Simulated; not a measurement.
# 1T-ZnBr2 bilayer (AA) in a perpendicular field, part 4 of 5

What dipole does a perpendicular field induce in the 1T-ZnBr2 bilayer (AA), and does the gap follow? A positive field points along +c.

Plane-wave DFT, PBE-D3(BJ), built-in PAW (the session's first sound run).

So far. Step 14 (Same geometry, cutoff 420 eV, functional LDA (run 2)): The dipole is -0.0622 e·Å. Step 15 (Response at this level): The induced dipole is that of a conductor 9.27 Å thick.

### Step 16. Same geometry, cutoff 420 eV, functional PBE

This step: plane-wave DFT, PBE, built-in PAW.

The geometry is kept and the functional is PBE; other changes against the main runs: SCF threshold 1.0e-10 → 1.0e-09 eV, k-mesh 18×18×1 → 6×6×1 and no dispersion term, which doesn't act on the electrons.

The input, input.yaml:

```yaml
crystal:
  lattice:
    - [3.7445244727, 0.0, 0.0]
    - [-1.8722622363, 3.2428533184, 0.0]
    - [0.0, 0.0, 27.2222969501]
  atoms:
    - { symbol: Br, position: [0.6666666667, 0.3333333333, 0.3306113373] }
    - { symbol: Zn, position: [0.0, 0.0, 0.3854233633] }
    - { symbol: Br, position: [0.3333333333, 0.6666666667, 0.4400561403] }
    - { symbol: Br, position: [0.6666666667, 0.3333333333, 0.5599438597] }
    - { symbol: Zn, position: [0.0, 0.0, 0.6145766367] }
    - { symbol: Br, position: [0.3333333333, 0.6666666667, 0.6693886627] }
kpoints:
  mp_grid: { grid: [6, 6, 1] }
hamiltonian:
  xc: pbe
scf:
  occupations: { method: fermi_dirac, width: 0.05 }
  convergence: { dr2_threshold: 1.0e-09 }
efield:
  axis: 3
  dipole_correction: true
  ramp_position: 0.9596
  ramp_width: 0.0808
  amplitude: 0.1
output:
  write_potential: true
  write_density: true
  volumetric_format: npy
```

Command:

```
$ dft run input.yaml --threads 4 --pin off --max-ram 12288MiB --backend cpu --events-out ev --progress --plain --runs-dir out
```

Numbers of over 12 decimals in the logs are rounded to 6 here.

What it wrote:

```text
[...]
Crystal: 6 atoms, lattice volume = 330.559 Å³
Basis set: ecut = 420 eV, 6475 PW (Γ)
Bands: 32, of which v1, the nominal top of the filled ones, is band 26 counted from 1 (25 counted from 0)
Symmetry: 6 space group operations
k-points: 7 of 36 (time reversal used)
[...]
k-point 0: bands = [... 22 lower, -2.2451, -2.2451, -2.0725, -2.0725, 1.2683, 1.8734, 3.3482, 3.5207, ... 2 higher]
  k-point 1: bands = [... 22 lower, -2.7560, -2.5048, -2.2457, -2.0642, 2.0851, 2.3512, 4.0648, 4.3310, ... 2 higher]
  k-point 2: bands = [... 22 lower, -2.8072, -2.4877, -2.3814, -2.1865, 1.6850, 1.9667, 4.1066, 4.4087, ... 2 higher]
  k-point 6: bands = [... 22 lower, -2.9590, -2.9476, -2.5950, -2.5691, 1.9552, 2.3246, 5.2055, 5.2360, ... 2 higher]
[key lines of the parts left out:]
SCF converged after 11 iterations
Free energy (F): -17775.649170 eV
Fermi energy:    -0.384302 eV
Dipole field:    D = 0.033753 V/Å  (p = 0.061659 e·Å, saw-weighted, corrected)
```

The job ended after 2.1 s (4 threads of AMD EPYC 9R14 (Zen 4), shared host; peak memory 0.62 GiB).

The dipole is 0.0617 e·Å.

### Step 17. Same geometry, cutoff 420 eV, functional PBE (run 2)

The same run in the opposite field.

input.yaml: that of step 16 with these lines changed.

```diff
@@ -24,3 +24,3 @@
   ramp_width: 0.0808
-  amplitude: 0.1
+  amplitude: -0.1
 output:
```

What it wrote:

```text
[...]
Crystal: 6 atoms, lattice volume = 330.559 Å³
Basis set: ecut = 420 eV, 6475 PW (Γ)
Bands: 32, of which v1, the nominal top of the filled ones, is band 26 counted from 1 (25 counted from 0)
Symmetry: 6 space group operations
k-points: 7 of 36 (time reversal used)
[...]
k-point 0: bands = [... 22 lower, -2.2451, -2.2451, -2.0725, -2.0725, 1.2683, 1.8734, 3.3482, 3.5207, ... 2 higher]
  k-point 1: bands = [... 22 lower, -2.7560, -2.5048, -2.2457, -2.0642, 2.0851, 2.3512, 4.0648, 4.3310, ... 2 higher]
  k-point 2: bands = [... 22 lower, -2.8072, -2.4877, -2.3814, -2.1865, 1.6850, 1.9667, 4.1066, 4.4087, ... 2 higher]
  k-point 6: bands = [... 22 lower, -2.9590, -2.9476, -2.5950, -2.5691, 1.9552, 2.3246, 5.2055, 5.2360, ... 2 higher]
[key lines of the parts left out:]
SCF converged after 11 iterations
Free energy (F): -17775.649170 eV
Fermi energy:    -0.384302 eV
Dipole field:    D = -0.033753 V/Å  (p = -0.061660 e·Å, saw-weighted, corrected)
```

The job ended after 2.2 s (4 threads; peak memory 0.63 GiB).

The dipole is -0.0617 e·Å.

### Step 18. Response at this level

This step: plane-wave DFT, PBE, built-in PAW; response to a field along the normal, atoms held.

The induced dipole is that of a conductor 9.19 Å thick.

### Step 19. Same geometry, cutoff 500 eV, functional r2SCAN

This step: plane-wave DFT, r2SCAN, built-in PAW.

The geometry is kept and the functional is r2SCAN; other changes against the main runs: SCF threshold 1.0e-10 → 1.0e-09 eV, cutoff 420 → 500, k-mesh 18×18×1 → 6×6×1 and no dispersion term, which doesn't act on the electrons.

input.yaml: that of step 17 with these lines changed.

```diff
@@ -15,3 +15,3 @@
 hamiltonian:
-  xc: pbe
+  xc: r2scan
 scf:
@@ -24,3 +24,3 @@
   ramp_width: 0.0808
-  amplitude: -0.1
+  amplitude: 0.1
 output:
```

What it wrote:

```text
[...]
Crystal: 6 atoms, lattice volume = 330.559 Å³
Basis set: ecut = 500 eV, 8355 PW (Γ), exchange–correlation on 120×120×800 points (64 copies of the dense FFT grid, shifted against one another)
Bands: 32, of which v1, the nominal top of the filled ones, is band 26 counted from 1 (25 counted from 0)
Symmetry: 6 space group operations
k-points: 7 of 36 (time reversal used)
[...]
k-point 0: bands = [... 22 lower, -2.6428, -2.6428, -2.4604, -2.4604, 1.5705, 2.1653, 3.6798, 3.8593, ... 2 higher]
  k-point 1: bands = [... 22 lower, -3.1498, -2.8947, -2.6409, -2.4493, 2.3302, 2.5958, 4.4258, 4.6904, ... 2 higher]
  k-point 2: bands = [... 22 lower, -3.2042, -2.8782, -2.7779, -2.5734, 1.8573, 2.1434, 4.4329, 4.7410, ... 2 higher]
  k-point 6: bands = [... 22 lower, -3.3592, -3.3431, -2.9879, -2.9628, 2.1043, 2.4910, 5.5174, 5.5496, ... 2 higher]
[key lines of the parts left out:]
SCF converged after 12 iterations
Free energy (F): -17828.598257 eV
Fermi energy:    -0.493663 eV
Dipole field:    D = 0.032994 V/Å  (p = 0.060273 e·Å, saw-weighted, corrected)
```

It took 5.7 s on 4 threads; peak memory 1.2 GiB.

The dipole is 0.0603 e·Å.

### Step 20. Same geometry, cutoff 500 eV, functional r2SCAN (run 2)

The same run in the opposite field.

input.yaml: that of step 19 with these lines changed.

```diff
@@ -24,3 +24,3 @@
   ramp_width: 0.0808
-  amplitude: 0.1
+  amplitude: -0.1
 output:
```

What it wrote:

```text
[...]
Crystal: 6 atoms, lattice volume = 330.559 Å³
Basis set: ecut = 500 eV, 8355 PW (Γ), exchange–correlation on 120×120×800 points (64 copies of the dense FFT grid, shifted against one another)
Bands: 32, of which v1, the nominal top of the filled ones, is band 26 counted from 1 (25 counted from 0)
Symmetry: 6 space group operations
k-points: 7 of 36 (time reversal used)
[...]
k-point 0: bands = [... 22 lower, -2.6428, -2.6428, -2.4604, -2.4604, 1.5705, 2.1653, 3.6798, 3.8593, ... 2 higher]
  k-point 1: bands = [... 22 lower, -3.1498, -2.8947, -2.6409, -2.4493, 2.3302, 2.5958, 4.4258, 4.6904, ... 2 higher]
  k-point 2: bands = [... 22 lower, -3.2042, -2.8783, -2.7779, -2.5734, 1.8573, 2.1434, 4.4329, 4.7410, ... 2 higher]
  k-point 6: bands = [... 22 lower, -3.3592, -3.3431, -2.9879, -2.9628, 2.1043, 2.4910, 5.5174, 5.5496, ... 2 higher]
[key lines of the parts left out:]
SCF converged after 12 iterations
Free energy (F): -17828.598257 eV
Fermi energy:    -0.493671 eV
Dipole field:    D = -0.032996 V/Å  (p = -0.060276 e·Å, saw-weighted, corrected)
```

It took 5.6 s on 4 threads; peak memory 1.2 GiB.

The dipole is -0.0603 e·Å.

### Step 21. Response at this level

This step: plane-wave DFT, r2SCAN, built-in PAW; response to a field along the normal, atoms held.

The induced dipole is that of a conductor 8.98 Å thick.

### Step 22. Same geometry, cutoff 420 eV, functional HSE06

This step: plane-wave DFT, HSE06, built-in PAW.

The geometry is kept and the functional is HSE06; other changes against the main runs: SCF threshold 1.0e-10 → 1.0e-09 eV, k-mesh 18×18×1 → 6×6×1 and no dispersion term, which doesn't act on the electrons.

input.yaml: that of step 20 with these lines changed.

```diff
@@ -15,3 +15,3 @@
 hamiltonian:
-  xc: r2scan
+  xc: hse06
 scf:
@@ -24,3 +24,3 @@
   ramp_width: 0.0808
-  amplitude: -0.1
+  amplitude: 0.1
 output:
```

What it wrote:

```text
[...]
Crystal: 6 atoms, lattice volume = 330.559 Å³
Basis set: ecut = 420 eV, 6475 PW (Γ)
Bands: 32, of which v1, the nominal top of the filled ones, is band 26 counted from 1 (25 counted from 0)
Symmetry: 6 space group operations
k-points: 7 of 36 (time reversal used)
[...]
k-point 0: bands = [... 22 lower, -3.1038, -3.1038, -2.9250, -2.9250, 1.7314, 2.3579, 3.7220]
  k-point 1: bands = [... 22 lower, -3.6059, -3.3468, -3.0918, -2.8956, 2.5963, 2.8891, 4.3656]
  k-point 2: bands = [... 22 lower, -3.6944, -3.3632, -3.2484, -3.0380, 2.1710, 2.4689, 4.4940]
  k-point 6: bands = [... 22 lower, -3.8769, -3.8616, -3.4873, -3.4585, 2.4611, 2.8748, 5.6468]
  guard bands above this table: 3 of the run's 32 bands. The solve was not asked for them (output.publish_guard_bands: true or output.eigenvalues: true publishes all)
[key lines of the parts left out:]
Free energy (F): -17783.580410 eV
Fermi energy:    -0.576118 eV
Dipole field:    D = 0.032791 V/Å  (p = 0.059902 e·Å, saw-weighted, corrected)
```

Run time: 40 s. Hardware: 4 threads; peak memory 4.2 GiB; 2.5 min of CPU time.

The dipole is 0.0599 e·Å.

### Step 23. Same geometry, cutoff 420 eV, functional HSE06 (run 2)

The same run in the opposite field.

input.yaml: that of step 22 with these lines changed.

```diff
@@ -24,3 +24,3 @@
   ramp_width: 0.0808
-  amplitude: 0.1
+  amplitude: -0.1
 output:
```

What it wrote:

```text
[...]
Crystal: 6 atoms, lattice volume = 330.559 Å³
Basis set: ecut = 420 eV, 6475 PW (Γ)
Bands: 32, of which v1, the nominal top of the filled ones, is band 26 counted from 1 (25 counted from 0)
Symmetry: 6 space group operations
k-points: 7 of 36 (time reversal used)
[...]
--- Band table (eV; the first three rows and the last of 7) ---
  k-point 0: bands = [... 22 lower, -3.1038, -3.1038, -2.9250, -2.9250, 1.7314, 2.3579, 3.7220]
  k-point 1: bands = [... 22 lower, -3.6059, -3.3468, -3.0918, -2.8956, 2.5963, 2.8891, 4.3656]
  k-point 2: bands = [... 22 lower, -3.6944, -3.3632, -3.2484, -3.0380, 2.1710, 2.4689, 4.4940]
  k-point 6: bands = [... 22 lower, -3.8769, -3.8616, -3.4873, -3.4585, 2.4611, 2.8748, 5.6468]
[...]
[key lines of the parts left out:]
Free energy (F): -17783.580410 eV
Fermi energy:    -0.576118 eV
Dipole field:    D = -0.032791 V/Å  (p = -0.059901 e·Å, saw-weighted, corrected)
```

The job ended after 38 s (4 threads; peak memory 4.2 GiB; 2.4 min of CPU time).

The dipole is -0.0599 e·Å.

### Step 24. The series together

Times are for 4 threads of AMD EPYC 9R14 (Zen 4), shared host. Results by setting:

```
no.  functional     field  dipole along the normal (e·Å)   time  memory (GiB)
  1         lda   0.1 V/Å                        0.06218  2.3 s          0.60
  2         lda  -0.1 V/Å                       -0.06218  2.1 s          0.62
  3         pbe   0.1 V/Å                        0.06166  2.1 s          0.62
  4         pbe  -0.1 V/Å                       -0.06166  2.2 s          0.63
  5      r2scan   0.1 V/Å                        0.06027  5.7 s           1.2
  6      r2scan  -0.1 V/Å                       -0.06028  5.6 s           1.2
  7       hse06   0.1 V/Å                        0.05990   40 s           4.2
  8       hse06  -0.1 V/Å                       -0.05990   38 s           4.2
```

### Step 25. Response at this level

This step: plane-wave DFT, HSE06, built-in PAW; response to a field along the normal, atoms held.

The induced dipole is that of a conductor 8.93 Å thick.

### Step 26. A changed input

This step: plane-wave DFT, PBE-D3(BJ), built-in PAW.

A run with a changed input: it repeats the earlier run at 0.05 V/Å with scf.occupations.method from fermi_dirac to gaussian, scf.occupations.width from 0.05 to 0.005 and basis.xc_grid to 1.

input.yaml, the sections that differ from step 23:

```yaml
kpoints:
  mp_grid: { grid: [18, 18, 1] }
  band_path:
    path: [[0, 0, 0], [0.5, 0, 0], [0.33333333, 0.33333333, 0], [0, 0, 0]]
    npoints: 16
hamiltonian:
  xc: pbe
  dispersion: d3bj
scf:
  occupations: { method: gaussian, width: 0.005 }
  convergence: { dr2_threshold: 1.0e-10 }
efield:
  axis: 3
  dipole_correction: true
  ramp_position: 0.97
  ramp_width: 0.06
  amplitude: 0.05
basis:
  xc_grid: 1
# crystal, output: as in step 23
```

What it wrote:

```text
[...]
Crystal: 6 atoms, lattice volume = 330.559 Å³
Basis set: ecut = 420 eV, 6475 PW (Γ)
Bands: 32, of which v1, the nominal top of the filled ones, is band 26 counted from 1 (25 counted from 0)
Symmetry: 6 space group operations
k-points: 37 of 324 (time reversal used)
[...]
SCF iter   1: F=—  HF=-17777.819354 eV  |F-HF|=—  |Δ(HF+E_count)|=         —  Δρ=1.87e-2  dr2=2.46e0  ethr=3.10e-3  p=0.038 e·Å  D=2.05e-2 V/Å  ΔV_dip=-0.56 eV  dr2_dipole=1.98e-4  V_vac-E_F(+/−)=5.49/4.81 eV  ⟨swp⟩=14.0  Hψ=7575  notcnv=0
[...]
SCF iter  12: F=-17777.080185 eV  HF=-17777.080185 eV  |F-HF|=3.27e-11  |Δ(HF+E_count)|=  3.42e-10  Δρ=9.86e-8  dr2=4.93e-11  ethr=1.00e-12  p=0.031 e·Å  D=1.69e-2 V/Å  ΔV_dip=-0.46 eV  dr2_dipole=1.93e-12  V_vac-E_F(+/−)=5.64/4.85 eV  ⟨swp⟩=13.5  Hψ=4536  notcnv=0
SCF 1 converged in 12 iterations: F = -17777.080185 eV  dr2 = 4.93e-11
[...]
SCF converged after 12 iterations
Free energy (F): -17777.080185 eV
[...]
Internal energy: -17777.080185 eV  (E = F + TS)
E sigma→0 (E₀):  -17777.080185 eV
Fermi energy:    -0.406125 eV
Dipole field:    D = 0.016877 V/Å  (p = 0.030831 e·Å, saw-weighted, corrected)
Work function:   not extracted (applied field tilts the vacuum); planar V_es + V_field profile in the machine report
[...]
--- Band table (eV; the first three rows and the last of 37) ---
  k-point 0: bands = [... 22 lower, -2.2088, -2.2088, -2.1144, -2.1144, 1.2782, 1.8641, 3.3898, 3.4793, ... 2 higher]
  k-point 1: bands = [... 22 lower, -2.3062, -2.2105, -2.1978, -2.1015, 1.4258, 1.9592, 3.5469, 3.6369, ... 2 higher]
  k-point 2: bands = [... 22 lower, -2.5384, -2.4530, -2.1917, -2.0904, 1.7725, 2.1675, 3.9184, 4.0197, ... 2 higher]
  k-point 36: bands = [... 22 lower, -2.9421, -2.9367, -2.6039, -2.5906, 1.9698, 2.3097, 5.2211, 5.2366, ... 2 higher]
```

Wall time 12 s (4 threads); peak memory 0.89 GiB; 46 s of CPU time.

Numbers from this step:

- gap on the k-mesh: 3.369 eV
- dipole along the normal: 0.03083 e·Å
- gap along the path: 3.369 eV
- smallest direct gap along the path: 3.393 eV
- gap, the smaller of path and mesh: 3.369 eV

(Part 4 of 5 ends here.)

[Logs are printed without paths, hosts, clocks, repeated set-up lines and the standing remarks that a program may print on its own settings, such as how far it seeks lower states.]

[Hosts, paths, dates, database ids (printed as entryN), source tags and the programs' standing remarks are cut or masked in the printed files.]

[Maps of the electrostatic potential energy from the program leave out the sawtooth potential of an applied field or a dipole correction, so their vacuum need not be flat; planar profiles and work functions include it.]
